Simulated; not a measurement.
```xyz
23
Lattice="2.761 0.000 0.000 -1.380 2.391 0.000 0.000 0.000 68.582" Properties=species:S:1:pos:R:3 subject="Re(0001) / 5.0 Å / 1 layer Pd(111) / 5.0 Å / Re(0001) under bias" method="plane-wave DFT, PBE, PAW files; density and current solved under bias between two reservoirs (Landauer), atoms on ideal sites; PAW set soft_1" program="unnamed code" settings_of_one_run="cutoff 420 eV, 8×8×1 k-mesh, Fermi-Dirac occupations, smearing width 0.1 eV, lead face Re(0001), film Pd(111), film layers 1, gap left 5 Å, gap right 5 Å, PAW set soft 1" cost="2 runs, 26 min in all on 4 threads of Arm Neoverse V1, shared host (the runs of this entry)" notes="The program’s warnings: xc potential rough in thin density. The program’s estimate of what unresolved edges and levels may hide is 0.39 times the current at worst; it passes a fifth at 0.5 V, so those currents, and ratios taken from them, are uncertain by as much. On every other k-point the current with the probe differs by up to 3.3 % (at 0.5 V), a sign, though no proof, that the mesh serves. Spin-orbit coupling is left out, which matters for Re." conductance_at_0_v_with_the_probe="4.0e13 S/m²" current_density_at_0p5_v_with_the_probe="7.40e12 A/m²" voltage_drop_at_0p5_v_with_the_probe="0.490 V"
Re    0.000    1.594    7.000
Re    1.380    0.797    9.229
Re    0.000    1.594   11.458
Re    1.380    0.797   13.687
Re    0.000    1.594   15.916
Re    1.380    0.797   18.146
Re    0.000    1.594   20.375
Re    1.380    0.797   22.604
Re    0.000    1.594   24.833
Re    1.380    0.797   27.062
Re    0.000    1.594   29.291
Pd    1.380    0.797   34.291
Re    0.000    1.594   39.291
Re    1.380    0.797   41.520
Re    0.000    1.594   43.749
Re    1.380    0.797   45.978
Re    0.000    1.594   48.207
Re    1.380    0.797   50.437
Re    0.000    1.594   52.666
Re    1.380    0.797   54.895
Re    0.000    1.594   57.124
Re    1.380    0.797   59.353
Re    0.000    1.594   61.582
```

[Logs are printed without paths, hosts, clocks, repeated set-up lines and the standing remarks that a program may print on its own settings, such as how far it seeks lower states.]

[Hosts, paths, dates, database ids (printed as entryN), source tags and the programs' standing remarks are cut or masked in the printed files.]
